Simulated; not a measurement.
# Sn on Ta(110), longbridge start, 2x2 cell: work function, bands and core levels, part 2 of 4

Aim: how the adsorbate changes the work function, the valence spectrum and the core levels in Sn on Ta(110), longbridge start, 2x2 cell. Spin–orbit coupling is left out of the bands throughout.

DFT, PBE, plane-wave PAW, default files, scalar-relativistic.

So far, work function, upper face (eV): step 2 (the clean face) 4.79.

**3. Relaxing the atoms**

System of this step: Ta16Sn. The cell holds 17 atoms: 1 Sn and 16 Ta. Cell: a = 6.620 Å, b = 5.733 Å, c = 23.622 Å, α = 90.0°, β = 90.0°, γ = 54.7°. It derives from Ta. How the cell was made: adsorbate; added: Sn; site: longbridge; coverage 0.25 monolayer; cell: 2x2; on one face. Regions: ad, 1 atom (1 Sn); L1, 4 atoms (4 Ta); L2, 4 atoms (4 Ta); L3, 4 atoms (4 Ta); rest, 4 atoms (4 Ta). Vacuum lies along c.

The cut or typed positions aren't at rest, and spectra shift with geometry, so the relaxation comes first. 8 atoms are held to stand for the bulk. A dipole correction cancels the field between unlike faces.

Contents of input.yaml:

```yaml
crystal:
  lattice:
    - [6.62, 0.0, 0.0]
    - [3.31, 4.6810468915, 0.0]
    - [0.0, 0.0, 23.6215703372]
  atoms:
    - { symbol: Sn, position: [0.252441514, 0.0, 0.68249359] }
    - { symbol: Ta, position: [0.0, 0.0, 0.614758889] }
    - { symbol: Ta, position: [0.5, 0.0, 0.614758889] }
    - { symbol: Ta, position: [0.0, 0.5, 0.614758889] }
    - { symbol: Ta, position: [0.5, 0.5, 0.614758889] }
    - { symbol: Ta, position: [0.75, 0.5, 0.515674729] }
    - { symbol: Ta, position: [0.25, 0.5, 0.515674729] }
    - { symbol: Ta, position: [0.75, 0.0, 0.515674729] }
    - { symbol: Ta, position: [0.25, 0.0, 0.515674729] }
    - { symbol: Ta, position: [0.0, 0.0, 0.41659057] }
    - { symbol: Ta, position: [0.5, 0.0, 0.41659057] }
    - { symbol: Ta, position: [0.0, 0.5, 0.41659057] }
    - { symbol: Ta, position: [0.5, 0.5, 0.41659057] }
    - { symbol: Ta, position: [0.75, 0.5, 0.31750641] }
    - { symbol: Ta, position: [0.25, 0.5, 0.31750641] }
    - { symbol: Ta, position: [0.75, 0.0, 0.31750641] }
    - { symbol: Ta, position: [0.25, 0.0, 0.31750641] }
kpoints:
  mp_grid: { grid: [6, 6, 1] }
scf:
  occupations: { method: fermi_dirac, width: 0.05 }
  n_extra_bands: 14
hamiltonian:
  xc: pbe
  pseudopotentials: { kind: paw }
output:
  forces: true
  write_potential: true
  volumetric_format: []
efield:
  axis: 3
  dipole_correction: true
relax:
  f_tol: 0.03
  max_steps: 45
  constraints: [{ sites: [9, 10, 11, 12, 13, 14, 15, 16] }]
```

The run is started by

```bash
dft run input.yaml --threads 8 --pin off --max-ram 20480MiB --backend cpu --events-out ev --progress --plain --runs-dir out
```

Numbers of over 12 decimals in the logs are rounded to 6 here.

The log of the run:

```text
[...]
Crystal: 17 atoms, lattice volume = 731.998 Å³
Basis set: ecut = 420 eV, 14331 PW (Γ), exchange–correlation on 90×80×320 points (8 copies of the dense FFT grid, shifted against one another)
Bands: 125, of which v1, the nominal top of the filled ones, is band 111 counted from 1 (110 counted from 0)
Symmetry: 2 space group operations
[...]
k-points: 13 of 36 (time reversal used)
[...]
SCF iter   1: F=—  HF=-164928.742068 eV  |F-HF|=—  |Δ(HF+E_count)|=         —  Δρ=6.36e-3  dr2=6.68e0  ethr=1.77e-3  p=0.002 e·Å  D=4.79e-4 V/Å  ΔV_dip=-0.01 eV  dr2_dipole=1.15e0  V_vac-E_F(+/−)=4.93/4.94 eV  ⟨swp⟩=9.8  Hψ=7887  notcnv=0  defer=2
[...]
SCF iter   7: F=-164928.564716 eV  HF=-164928.564717 eV  |F-HF|=2.06e-7  |Δ(HF+E_count)|=   2.40e-6  Δρ=6.00e-6  dr2=8.07e-7  ethr=1.01e-8  p=0.031 e·Å  D=7.59e-3 V/Å  ΔV_dip=-0.18 eV  dr2_dipole=1.35e-7  V_vac-E_F(+/−)=4.61/4.78 eV  ⟨swp⟩=14.0  Hψ=15922  notcnv=0
SCF 1 converged in 7 iterations: F = -164928.564716 eV  dr2 = 8.07e-7
[...]
relax step   1: F+E_penalty+E_count = -164928.56471630 eV  Δ(F+E_penalty+E_count) = +0.000e0 eV  max|allowed force component| = 1.159e1 eV/Å  Δτ_max = 0.0000 Å  (7 SCF iters, dr2 threshold 2.25e-5 eV, accepted)
[...]
SCF iter   6: F=-164931.215814 eV  HF=-164931.215819 eV  |F-HF|=5.21e-6  |Δ(HF+E_count)|=   1.47e-5  Δρ=3.27e-5  dr2=1.33e-5  ethr=4.50e-8  p=0.030 e·Å  D=7.46e-3 V/Å  ΔV_dip=-0.18 eV  dr2_dipole=2.41e-7  V_vac-E_F(+/−)=4.61/4.79 eV  ⟨swp⟩=13.5  Hψ=17651  notcnv=0
SCF 2 converged in 6 iterations: F = -164931.215814 eV  dr2 = 1.33e-5
relax step   2: F+E_penalty+E_count = -164931.21581361 eV  Δ(F+E_penalty+E_count) = -2.651e0 eV  max|allowed force component| = 3.486e0 eV/Å  Δτ_max = 0.1909 Å  (6 SCF iters, dr2 threshold 1.00e-4 eV, accepted)
[...]
SCF iter   6: F=-164931.769205 eV  HF=-164931.769216 eV  |F-HF|=1.13e-5  |Δ(HF+E_count)|=   6.72e-6  Δρ=3.42e-5  dr2=1.89e-5  ethr=4.50e-8  p=0.020 e·Å  D=5.04e-3 V/Å  ΔV_dip=-0.12 eV  dr2_dipole=9.18e-7  V_vac-E_F(+/−)=4.67/4.79 eV  ⟨swp⟩=13.5  Hψ=18419  notcnv=0
SCF 3 converged in 6 iterations: F = -164931.769205 eV  dr2 = 1.89e-5
[...]
relax step   3: F+E_penalty+E_count = -164931.76920482 eV  Δ(F+E_penalty+E_count) = -5.534e-1 eV  max|allowed force component| = 1.044e0 eV/Å  Δτ_max = 0.1946 Å  (6 SCF iters, dr2 threshold 1.00e-4 eV, accepted)
[...]
relax step   4: F+E_penalty+E_count = -164931.87026442 eV  Δ(F+E_penalty+E_count) = -1.011e-1 eV  max|allowed force component| = 3.668e-1 eV/Å  Δτ_max = 0.2000 Å  (5 SCF iters, dr2 threshold 9.77e-5 eV, accepted)
[...]
relax step   5: F+E_penalty+E_count = -164931.89524333 eV  Δ(F+E_penalty+E_count) = -2.498e-2 eV  max|allowed force component| = 4.962e-2 eV/Å  Δτ_max = 0.0446 Å  (6 SCF iters, dr2 threshold 1.21e-5 eV, accepted)
SCF iter   1: F=—  HF=-164931.896658 eV  |F-HF|=—  |Δ(HF+E_count)|=         —  Δρ=3.23e-4  dr2=1.81e-3  ethr=5.80e-5  p=0.016 e·Å  D=4.04e-3 V/Å  ΔV_dip=-0.10 eV  dr2_dipole=8.28e-5  V_vac-E_F(+/−)=4.70/4.80 eV  ⟨swp⟩=2.4  Hψ=2412  notcnv=0  defer=10
[...]
SCF iter   6: F=-164931.896111 eV  HF=-164931.896111 eV  |F-HF|=2.44e-8  |Δ(HF+E_count)|=   3.89e-8  Δρ=1.43e-6  dr2=4.27e-8  ethr=4.50e-11  p=0.016 e·Å  D=3.97e-3 V/Å  ΔV_dip=-0.09 eV  dr2_dipole=9.99e-11  V_vac-E_F(+/−)=4.70/4.80 eV  ⟨swp⟩=12.7  Hψ=13939  notcnv=0
SCF 6 converged in 6 iterations: F = -164931.896111 eV  dr2 = 4.27e-8
relax step   6: F+E_penalty+E_count = -164931.89611051 eV  Δ(F+E_penalty+E_count) = -8.672e-4 eV  max|allowed force component| = 1.421e-2 eV/Å  Δτ_max = 0.0081 Å  (6 SCF iters, accepted)
NSCF: frozen V_eff on 13 k-points
[...]
SCF converged after 6 iterations
Free energy (F): -164931.896111 eV
[...]
Internal energy: -164931.700535 eV  (E = F + TS)
E sigma→0 (E₀):  -164931.798323 eV
Entropy (-TS):   -0.195576 eV (-11.504 meV/atom)
Fermi energy:    5.189337 eV
Dipole field:    D = 0.003965 V/Å  (p = 0.016041 e·Å, saw-weighted, corrected)
Work function:   Φ+ = 4.7022 eV   Φ− = 4.7958 eV
[...]
--- Forces (eV/Å), atoms counted from 1 ---
  atom   1  Sn     0.00012409     0.00000000     0.00165061
  atom   2  Ta    -0.01411915     0.00000000     0.00033858
  atom   3  Ta     0.01420872     0.00000000     0.00026285
  atom   4  Ta    -0.00003711     0.00306365     0.00243424
  atom   5  Ta    -0.00003711    -0.00306365     0.00243424
  atom   6  Ta     0.00012730     0.00045984    -0.00594677
  atom   7  Ta     0.00012730    -0.00045984    -0.00594677
  atom   8  Ta     0.00010487     0.00000000    -0.00392354
  atom   9  Ta    -0.00001553     0.00000000     0.00194829
  atom  10  Ta    -0.00872829     0.00000000    -0.45303869
  atom  11  Ta     0.00845853     0.00000000    -0.45319982
  atom  12  Ta    -0.00013749    -0.02185318    -0.42608303
  atom  13  Ta    -0.00013749     0.02185318    -0.42608303
  atom  14  Ta     0.00001808    -0.00002421     0.46039271
  atom  15  Ta     0.00001808     0.00002421     0.46039271
  atom  16  Ta     0.00000366     0.00000000     0.44386988
  atom  17  Ta     0.00002809     0.00000000     0.40046020
  max |Σ_I F_I| component: 3.73e-5 eV/Å
--- Band table (eV; the first three rows and the last of 13) ---
  k-point 0: bands = [... 107 lower, 5.3117, 5.5618, 5.5961, 5.6130, 5.7724, 5.8759, 5.9022, 6.2729, ... 10 higher]
  k-point 1: bands = [... 107 lower, 5.2340, 5.3364, 5.4337, 5.4820, 5.6708, 5.7819, 5.8782, 5.9374, ... 10 higher]
  k-point 2: bands = [... 107 lower, 5.0404, 5.2015, 5.2357, 5.3897, 5.4200, 5.4709, 5.5146, 5.5862, ... 10 higher]
  k-point 12: bands = [... 107 lower, 4.6182, 4.6783, 4.7754, 4.8169, 4.8763, 4.9402, 5.0562, 5.2061, ... 10 higher]
--- Relaxed structure (6 steps of the walk, 6 accepted, 0 SCFs on fresh bases) ---
  F+E_penalty+E_count = -164931.89611051 eV   max|allowed force component| = 1.421e-2 eV/Å
  atoms:
    - { symbol: Sn, position: [0.249976, 0.0, 0.708233] }
    - { symbol: Ta, position: [-0.013543, 0.0, 0.611141] }
    - { symbol: Ta, position: [0.513521, 0.0, 0.611144] }
    - { symbol: Ta, position: [0.011442, 0.477098, 0.613671] }
    - { symbol: Ta, position: [0.488540, 0.522902, 0.613671] }
    - { symbol: Ta, position: [0.749998, 0.499991, 0.515803] }
    - { symbol: Ta, position: [0.249989, 0.500009, 0.515803] }
    - { symbol: Ta, position: [0.749990, 0.0, 0.514382] }
    - { symbol: Ta, position: [0.249998, 0.0, 0.516471] }
    - { symbol: Ta, position: [0.0, 0.0, 0.41659057] }
    - { symbol: Ta, position: [0.5, 0.0, 0.41659057] }
    - { symbol: Ta, position: [0.0, 0.5, 0.41659057] }
    - { symbol: Ta, position: [0.500000, 0.5, 0.41659057] }
    - { symbol: Ta, position: [0.75, 0.5, 0.31750641] }
    - { symbol: Ta, position: [0.25, 0.5, 0.31750641] }
    - { symbol: Ta, position: [0.750000, 0.0, 0.31750641] }
    - { symbol: Ta, position: [0.25, 0.0, 0.31750641] }
```

The job ended after 2 min (8 threads of Arm Neoverse V1, shared host; peak memory 3.6 GiB).

Relaxation path:

```csv
step,energy less that of the first step (eV),largest force component (eV/Å)
1,0.0000,11.5913
2,-2.6511,3.4859
3,-3.2045,1.0438
4,-3.3055,0.3668
5,-3.3305,0.0496
6,-3.3314,0.0142
```

Forces are held to the 2 operations that the run works with; a distortion that breaks them can't arise in this run.

The atoms that moved most (Å):

```
atom      dx      dy      dz  length
 Sn1  -0.016   0.000   0.608   0.608
 Ta2  -0.090   0.000  -0.085   0.124
 Ta3   0.090   0.000  -0.085   0.124
 Ta4   0.000  -0.107  -0.026   0.110
 Ta5   0.000   0.107  -0.026   0.110
 Ta8   0.000   0.000  -0.031   0.031
 Ta9   0.000   0.000   0.019   0.019
```

This step gave:

- free energy: -164931.8961 eV
- energy at zero smearing: -164931.7983 eV
- smearing term TS: 0.1956 eV
- Fermi energy: 5.189 eV
- symmetry operations: 2
- work function, upper face: 4.702 eV
- work function, lower face: 4.796 eV

The relaxation ends 196 meV an atom lower, with a largest force component of 0.014 eV/Å on the free atoms. For the work function, upper face, step 2 gave 4.79 eV; this run, with 17 atoms, gives 4.70 eV.

**4. Layer-resolved bands, DOS and potential**

The main run: bands along the zone's path, each state's share in the top and middle regions, the DOS and the planar potential. The cell holds 4 small cells, so the bands are unfolded.

Contents of input.yaml:

```yaml
crystal:
  lattice:
    - [6.62, 0.0, 0.0]
    - [3.31, 4.6810468915, 0.0]
    - [0.0, 0.0, 23.6215703372]
  atoms:
    - { symbol: Sn, position: [0.2499759716, 0.0, 0.7082331066] }
    - { symbol: Ta, position: [-0.0135426277, 0.0, 0.611141079] }
    - { symbol: Ta, position: [0.5135207078, 0.0, 0.611143829] }
    - { symbol: Ta, position: [0.0114422328, 0.4770975264, 0.6136710726] }
    - { symbol: Ta, position: [0.4885397592, 0.5229024736, 0.6136710726] }
    - { symbol: Ta, position: [0.749997705, 0.4999908457, 0.5158030869] }
    - { symbol: Ta, position: [0.2499885506, 0.5000091543, 0.5158030869] }
    - { symbol: Ta, position: [0.7499895007, 0.0, 0.5143816154] }
    - { symbol: Ta, position: [0.2499980128, 0.0, 0.5164714301] }
    - { symbol: Ta, position: [0.0, 0.0, 0.41659057] }
    - { symbol: Ta, position: [0.5, 0.0, 0.41659057] }
    - { symbol: Ta, position: [0.0, 0.5, 0.41659057] }
    - { symbol: Ta, position: [0.5, 0.5, 0.41659057] }
    - { symbol: Ta, position: [0.75, 0.5, 0.31750641] }
    - { symbol: Ta, position: [0.25, 0.5, 0.31750641] }
    - { symbol: Ta, position: [0.75, 0.0, 0.31750641] }
    - { symbol: Ta, position: [0.25, 0.0, 0.31750641] }
kpoints:
  mp_grid: { grid: [8, 8, 1] }
scf:
  occupations: { method: fermi_dirac, width: 0.05 }
  n_extra_bands: 21
hamiltonian:
  xc: pbe
  pseudopotentials: { kind: paw }
output:
  forces: true
  write_potential: true
  volumetric_format: []
  efg: { contact_densities: true }
  dos:
    projected:
      site_lists:
        adsorbate: [0]
        layer_1: [1, 2, 3, 4]
        layer_2: [5, 6, 7, 8]
        layer_3: [9, 10, 11, 12]
        other_layers: [13, 14, 15, 16]
    de: 0.05
    e_range: [-30, 12]
    method: { smearing: { sigma: 0.15, scheme: gaussian } }
  eigenstates:
    kpoints:
      - [0.0, 0.0, 0.0]
      - [-0.125, 0.0, 0.0]
      - [-0.25, 0.0, 0.0]
      - [-0.375, 0.0, 0.0]
      - [0.5, 0.0, 0.0]
      - [0.375, 0.0, 0.0]
      # [... 20 more points ...]
      - [-0.14285714, 0.14285714, 0.0]
      - [-0.07142857, 0.07142857, 0.0]
    e_range: [-8.0, 4.0]
    unfold:
      supercell_matrix: [[2, 0, 0], [0, 2, 0], [0, 0, 1]]
      layers:
        axis: 3
        edges: [0.14817, 0.434929, 0.435029, 0.56497, 0.56507, 0.877568]
efield:
  axis: 3
  dipole_correction: true
```

The log of the run:

```text
[...]
Sn, Ta: output.efg is read without spin–orbit coupling, which moves field gradients at and beside such atoms by some per cent and up to a factor of two; PAW files take it under magnetization.noncollinear and magnetization.spin_orbit
[...]
Crystal: 17 atoms, lattice volume = 731.998 Å³
Basis set: ecut = 420 eV, 14331 PW (Γ), exchange–correlation on 90×80×320 points (8 copies of the dense FFT grid, shifted against one another)
Bands: 132, of which v1, the nominal top of the filled ones, is band 111 counted from 1 (110 counted from 0)
Symmetry: 2 space group operations
[...]
k-points: 21 of 64 (time reversal used)
[...]
SCF iter   1: F=—  HF=-164932.083834 eV  |F-HF|=—  |Δ(HF+E_count)|=         —  Δρ=5.93e-3  dr2=6.17e0  ethr=1.77e-3  p=0.004 e·Å  D=1.02e-3 V/Å  ΔV_dip=-0.02 eV  dr2_dipole=5.53e-1  V_vac-E_F(+/−)=4.96/4.99 eV  ⟨swp⟩=9.9  Hψ=13127  notcnv=0  defer=41
[...]
SCF iter   8: F=-164931.899446 eV  HF=-164931.899446 eV  |F-HF|=7.33e-9  |Δ(HF+E_count)|=   2.74e-7  Δρ=1.45e-6  dr2=4.11e-8  ethr=4.50e-11  p=0.017 e·Å  D=4.23e-3 V/Å  ΔV_dip=-0.10 eV  dr2_dipole=3.27e-9  V_vac-E_F(+/−)=4.70/4.80 eV  ⟨swp⟩=25.8  Hψ=25294  notcnv=0
WARN: efield: at this solve's end the planar-averaged density reaches 1.33e-5 e/Å³ inside the ramp window [0.9205, 0.1052] (bound 1e-5 e/Å³), and -3.45e-6 e/Å³ on another of its planes; the window's nearer edge stands 5.01 Å from this solve's nearest atom along the axis. Its work functions, free energy, forces, stress, dipole, levels and responses can be off, and this figure does not tell by how much. A short vacuum, a low `basis.ecutwfc` or `basis.ecutrho_ratio` and negative occupations (`scf.occupations.method`) can put density there. See the manual's quickstart, § The vacuum guard
SCF 1 converged in 8 iterations: F = -164931.899446 eV  dr2 = 4.11e-8
[...]
efield: sawtooth ramp at fractional position 0.9629 (kept from the solve that this one continues, or follows in the run), width 0.1000; the density the first Hamiltonian is built on has a dipole p = 0.017 e·Å; the dipole correction subtracts the counter field D = 4.23e-3 V/Å, which shifts the + side's vacuum level by -0.10 eV against the − side's; the planar-averaged density in the ramp window peaks in size at 1.3e-5 e/Å³
[...]
SCF converged after 8 iterations
Free energy (F): -164931.899446 eV
[...]
Internal energy: -164931.700121 eV  (E = F + TS)
E sigma→0 (E₀):  -164931.799784 eV
Entropy (-TS):   -0.199325 eV (-11.725 meV/atom)
Fermi energy:    5.187483 eV
Dipole field:    D = 0.004193 V/Å  (p = 0.016962 e·Å, saw-weighted, corrected)
Work function:   Φ+ = 4.7027 eV   Φ− = 4.8016 eV
[...]
Vacuum region:   at the solve's end the planar-averaged density reaches 1.33e-5 e/Å³ inside the ramp window [0.9205, 0.1052] (bound 1e-5 e/Å³), and -3.45e-6 e/Å³ on another of its planes
[...]
--- Forces (eV/Å), atoms counted from 1 ---
  atom   1  Sn     0.00011359     0.00000000     0.00163546
  atom   2  Ta    -0.00148100     0.00000000     0.02478140
  atom   3  Ta     0.00158548     0.00000000     0.02469366
  atom   4  Ta    -0.00004469     0.01642361     0.01950037
  atom   5  Ta    -0.00004469    -0.01642361     0.01950037
  atom   6  Ta     0.00012645     0.00044766     0.00857826
  atom   7  Ta     0.00012645    -0.00044766     0.00857826
  atom   8  Ta     0.00012374     0.00000000    -0.01902954
  atom   9  Ta    -0.00002365     0.00000000    -0.01419638
  atom  10  Ta     0.00724222     0.00000000    -0.48306448
  atom  11  Ta    -0.00751921     0.00000000    -0.48324114
  atom  12  Ta    -0.00013821    -0.02681761    -0.45083329
  atom  13  Ta    -0.00013821     0.02681761    -0.45083329
  atom  14  Ta     0.00001784    -0.00000834     0.47836352
  atom  15  Ta     0.00001784     0.00000834     0.47836352
  atom  16  Ta    -0.00001139     0.00000000     0.42397290
  atom  17  Ta     0.00004868     0.00000000     0.41335606
  max |Σ_I F_I| component: 1.26e-4 eV/Å
--- PAW observables at the nuclei: V_zz in 10²¹ V/m², potentials from the cell's mean, atoms counted from 1 ---
  atom   1  Sn V_zz =   -17.572353   η = 0.2550   by run symmetry: allowed
            electrostatic potential = -8169.271185 V   contact ρ = 1236413.488541 e/Å³
  atom   2  Ta V_zz =   -17.335311   η = 0.6173   by run symmetry: allowed
            electrostatic potential = -14484.204876 V   contact ρ = 8154571.902605 e/Å³
  atom   3  Ta V_zz =   -17.338860   η = 0.6171   by run symmetry: allowed
            electrostatic potential = -14484.204804 V   contact ρ = 8154571.898044 e/Å³
  atom   4  Ta V_zz =   +24.048026   η = 0.1563   by run symmetry: allowed
            electrostatic potential = -14483.878805 V   contact ρ = 8154570.910697 e/Å³
  atom   5  Ta V_zz =   +24.048026   η = 0.1563   by run symmetry: allowed
            electrostatic potential = -14483.878805 V   contact ρ = 8154570.910697 e/Å³
  atom   6  Ta V_zz =    -6.763439   η = 0.0319   by run symmetry: allowed
            electrostatic potential = -14484.511712 V   contact ρ = 8154553.803937 e/Å³
  atom   7  Ta V_zz =    -6.763439   η = 0.0319   by run symmetry: allowed
            electrostatic potential = -14484.511712 V   contact ρ = 8154553.803937 e/Å³
  atom   8  Ta V_zz =    -5.245606   η = 0.2489   by run symmetry: allowed
            electrostatic potential = -14484.661031 V   contact ρ = 8154562.589855 e/Å³
  atom   9  Ta V_zz =    +6.230794   η = 0.3096   by run symmetry: allowed
            electrostatic potential = -14484.497514 V   contact ρ = 8154555.254724 e/Å³
  atom  10  Ta V_zz =    -3.632111   η = 0.8556   by run symmetry: allowed
            electrostatic potential = -14484.473767 V   contact ρ = 8154555.315393 e/Å³
  atom  11  Ta V_zz =    -3.633302   η = 0.8552   by run symmetry: allowed
            electrostatic potential = -14484.473809 V   contact ρ = 8154555.315488 e/Å³
  atom  12  Ta V_zz =    -6.658890   η = 0.1044   by run symmetry: allowed
            electrostatic potential = -14484.484679 V   contact ρ = 8154554.458680 e/Å³
  atom  13  Ta V_zz =    -6.658890   η = 0.1044   by run symmetry: allowed
            electrostatic potential = -14484.484679 V   contact ρ = 8154554.458680 e/Å³
  atom  14  Ta V_zz =   -16.823677   η = 0.5335   by run symmetry: allowed
            electrostatic potential = -14483.893237 V   contact ρ = 8154575.562507 e/Å³
  atom  15  Ta V_zz =   -16.823677   η = 0.5335   by run symmetry: allowed
            electrostatic potential = -14483.893237 V   contact ρ = 8154575.562507 e/Å³
  atom  16  Ta V_zz =   -16.897810   η = 0.5568   by run symmetry: allowed
            electrostatic potential = -14483.889427 V   contact ρ = 8154575.021800 e/Å³
  atom  17  Ta V_zz =   -16.440340   η = 0.6061   by run symmetry: allowed
            electrostatic potential = -14483.885454 V   contact ρ = 8154574.523945 e/Å³
--- Band table (eV; the first three rows and the last of 21) ---
  k-point 0: bands = [... 107 lower, 5.3117, 5.5641, 5.5922, 5.6133, 5.7687, 5.8795, 5.8989, 6.2708, ... 17 higher]
  k-point 1: bands = [... 107 lower, 5.2409, 5.4377, 5.4538, 5.6523, 5.7461, 5.7626, 5.7917, 6.1272, ... 17 higher]
  k-point 2: bands = [... 107 lower, 5.1088, 5.1403, 5.4192, 5.4302, 5.5473, 5.5766, 5.7477, 5.7522, ... 17 higher]
  k-point 20: bands = [... 107 lower, 4.5238, 4.6250, 4.7234, 4.7334, 4.7957, 4.8276, 5.0339, 5.2520, ... 17 higher]
```

Wall time 2.4 min (8 threads); peak memory 5.4 GiB; 19 min of CPU time.

This step gave:

```yaml
free_energy: -164931.8994 eV
energy_at_zero_smearing: -164931.7998 eV
smearing_term_ts: 0.1993 eV
fermi_energy: 5.187 eV
share_of_occupied_states_in_no_projected_shell: 0.0156 of the occupied states in the window
dos_at_the_fermi_level: 23.84 states/eV/cell
work_function_lower_face: 4.802 eV
```

[end of part 2 of 4]

[Logs are printed without paths, hosts, clocks, repeated set-up lines and the standing remarks that a program may print on its own settings, such as how far it seeks lower states.]

[Hosts, paths, dates, database ids (printed as entryN), source tags and the programs' standing remarks are cut or masked in the printed files.]

[Maps of the electrostatic potential energy from the program leave out the sawtooth potential of an applied field or a dipole correction, so their vacuum need not be flat; work functions include it.]
